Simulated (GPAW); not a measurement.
# 1T-MnBr2 monolayer in an electric field, part 2 of 2

Wanted: the out-of-plane polarisability of 1T-MnBr2 monolayer.

GPAW 26.7.0; GPAW, PAW setups; layer in a repeated cell with vacuum, relaxation of atoms and in-plane cell (the session's first sound run).

So far. Step 8 (In a field): The dipole is now 0.0330 e Å, against -2.9e-5 in the run without a field.

## Step 9: Field on

Level of this step: GPAW, PAW setups; slab in vacuum (GPAW).

Input file run.py:

```python
import json
import numpy as np
from ase import Atoms
from gpaw import GPAW, PW
from gpaw.external import ConstantElectricField

slab = Atoms(
    ['Br', 'Mn', 'Br'],
    positions=[
        [1.94731, 1.12428, 8.00000],
        [-0.00000, -0.00000, 9.50815],
        [0.00000, 2.24856, 11.01630]],
    cell=[[3.89462, 0.0, 0.0], [-1.94731, 3.37284, 0.0], [0.0, 0.0, 19.0163]],
    pbc=[True, True, False],
    magmoms=[0.0, 4.0, 0.0])

slab.calc = GPAW(mode=PW(400), xc='PBE', kpts={'size': (9, 9, 1), 'gamma': True},
                 occupations={'name': 'fermi-dirac', 'width': 0.05}, nbands='160%',
                 convergence={'density': 1e-05}, maxiter=200,
                 poissonsolver={'dipolelayer': 'xy'},
                 external=ConstantElectricField(0.2, [0, 0, 1]),
                 symmetry={'tolerance': 1e-3}, txt='slab.txt')
result = {}
energy = slab.get_potential_energy()
fermi = slab.calc.get_fermi_level()
v = slab.calc.get_electrostatic_potential().mean((0, 1)) - fermi
n = slab.calc.get_pseudo_density().mean((0, 1))
L = slab.cell[2, 2]
z = np.arange(len(v)) * L / len(v)
low, high = slab.positions[:, 2].min(), slab.positions[:, 2].max()
below, above = np.interp([low - 5.8, high + 5.8], z, v)
slopes = [np.interp(x, z, np.gradient(v, z)) for x in (low - 5.8, high + 5.8)]
eps = np.array([[slab.calc.get_eigenvalues(k, s) for k in range(len(slab.calc.get_ibz_k_points()))]
                for s in range(slab.calc.get_number_of_spins())]) - fermi
top, bottom = eps[eps < 0].max(), eps[eps > 0].min()
dipole = slab.get_dipole_moment()[2]
print(f'energy {energy:.4f} eV, Fermi level {fermi:.4f} eV, dipole {dipole:.5f} e A')
print(f'potential 5.8 A off the faces, from the Fermi level: lower {below:.4f} eV, upper {above:.4f} eV')
print(f'slope of the potential there: lower {slopes[0]:.5f}, upper {slopes[1]:.5f} eV/A')
print(f'nearest levels on the mesh: {top:.4f} and {bottom:.4f} eV')
print('magnetic moment', round(slab.get_magnetic_moment(), 3))
result.update(energy=energy, fermi=fermi, dipole=dipole, below=below, above=above, slopes=slopes, edges=[top, bottom],
              z=z.tolist(), v=v.tolist(), n=n.tolist(), positions=slab.positions.tolist(),
              forces=slab.get_forces(apply_constraint=False).tolist(), moments=slab.get_magnetic_moments().tolist())
json.dump(result, open('result.json', 'w'))
```

Launch:

```
OMP_NUM_THREADS=1 OPENBLAS_NUM_THREADS=1 python run.py
```

What it wrote:

```text
energy -15.2300 eV, Fermi level -2.3871 eV, dipole 0.06604 e A
potential 5.8 A off the faces, from the Fermi level: lower 5.6468 eV, upper 4.7368 eV
slope of the potential there: lower -0.00001, upper -0.00002 eV/A
nearest levels on the mesh: -0.7935 and 0.8117 eV
magnetic moment 5.0
```

It took 2.1 min on 1 thread of Intel Xeon 6975P-C (Granite Rapids), shared host; peak memory 0.4 GiB.

Table of electrostatic potential energy of an electron (without an applied field's), less the Fermi level, planar mean by z:

z (Å), electrostatic potential energy of an electron (without an applied field's), less the Fermi level, planar mean (eV) and a bar from the least value:
```
        0        5.2 #############################
        1        5.6 ##############################
        2        5.6 ##############################
        3        5.6 ##############################
        4        5.6 ##############################
        5        5.6 ##############################
        6        5.6 ##############################
        7        3.8 ###########################
        8      -11.3 #
        9       -3.9 ##############
       10       -4.2 #############
       11      -11.9 
       12        2.9 #########################
       13        4.7 ############################
       14        4.7 ############################
       15        4.7 ############################
       16        4.7 ############################
       17        4.7 ############################
       18        4.7 ############################
```

The dipole is now 0.0660 e Å, against -2.9e-5 in the run without a field.

## Step 10: In a field

Changes to run.py since step 9:

```diff
@@ -20,3 +20,3 @@
                  poissonsolver={'dipolelayer': 'xy'},
-                 external=ConstantElectricField(0.2, [0, 0, 1]),
+                 external=ConstantElectricField(0.3, [0, 0, 1]),
                  symmetry={'tolerance': 1e-3}, txt='slab.txt')
```

What it wrote:

```text
energy -15.2383 eV, Fermi level -2.3888 eV, dipole 0.09909 e A
potential 5.8 A off the faces, from the Fermi level: lower 5.8769 eV, upper 4.5116 eV
slope of the potential there: lower -0.00002, upper -0.00003 eV/A
nearest levels on the mesh: -0.7928 and 0.8115 eV
magnetic moment 5.0
```

It took 2.1 min on 1 thread; peak memory 0.4 GiB.

The dipole is now 0.0991 e Å, against -2.9e-5 in the run without a field.

## Step 11: The series

The members are put on one axis.

This step: induced dipole against applied field (GPAW 26.7.0).

Dipole along the normal against field:

```csv
field (V/Å),dipole along the normal (e·Å)
-0.200,-0.0660
-0.100,-0.0330
-0.050,-0.0165
0.000,-2.9e-5
0.050,0.0165
0.100,0.0330
0.200,0.0660
0.300,0.0991
```

## Step 12: A changed run

One more run, with changed settings.

This step: GPAW, PAW setups; slab in vacuum (GPAW 26.7.0).

Changes to run.py since step 10:

```diff
@@ -4,3 +4,2 @@
 from gpaw import GPAW, PW
-from gpaw.external import ConstantElectricField
 
@@ -13,3 +12,3 @@
     cell=[[3.89462, 0.0, 0.0], [-1.94731, 3.37284, 0.0], [0.0, 0.0, 19.0163]],
-    pbc=[True, True, False],
+    pbc=[True, True, True],
     magmoms=[0.0, 4.0, 0.0])
@@ -18,5 +17,4 @@
                  occupations={'name': 'fermi-dirac', 'width': 0.05}, nbands='160%',
-                 convergence={'density': 1e-05}, maxiter=200,
+                 convergence={'density': 1e-05}, maxiter=75,
                  poissonsolver={'dipolelayer': 'xy'},
-                 external=ConstantElectricField(0.3, [0, 0, 1]),
                  symmetry={'tolerance': 1e-3}, txt='slab.txt')
```

What it wrote:

```text
AssertionError
```

The job ended after 0.74 s (1 thread; peak memory 0.15 GiB).

The program refused the input before any cycle.

The fault put into the input: a dipole layer in a cell that repeats along the normal (pbc_z = true).

## Step 13: Results

```yaml
work_function_both_faces_fermi_level_placed_in_the_gap_by_the_smearing: 5.19 eV
ionisation_energy_from_the_upper_face_highest_filled_level_on_the_mesh: 5.98 eV
electron_affinity_from_the_upper_face_lowest_empty_kohn_sham_level_on_the_mesh: 4.38 eV
dipole_along_the_normal: -2.9e-5 e Å, near the numerical noise
induced_dipole_per_field: 0.330 e Å per V/Å
out_of_plane_polarisability_per_area_alpha_eps_0_a: 4.55 Å
```

What this shows: The field induces 0.330 e Å per V/Å, a polarisable thickness α/(ε0 A) of 4.55 Å beside 3.02 Å between the outermost nuclei. A perfect conductor would give the distance between its two image planes; a dielectric of thickness t gives t(1 - 1/ε). The levels nearest the Fermi level on the mesh lie 1.61 eV apart, so the slab is gapped there: the smearing puts the Fermi level inside the gap, and from either face the ionisation energy is the work function plus 0.79 eV. Both are Kohn-Sham levels on the mesh, and semilocal gaps are too small, so the affinity tends to come out too large and the ionisation energy too small. The induced dipole is linear in the field over this range. The starting lattice was a guess from atomic radii; the relaxation moved it by 10 %. One magnetic start was tried; another order may lie lower. The layer's cell and atoms come from the relaxation; spin-orbit coupling and temperature are left out.

[Logs are printed without paths, hosts, clocks, repeated set-up lines and the standing remarks that a program may print on its own settings, such as how far it seeks lower states.]

[Hosts, paths, dates, database ids (printed as entryN), source tags and the programs' standing remarks are cut or masked in the printed files.]
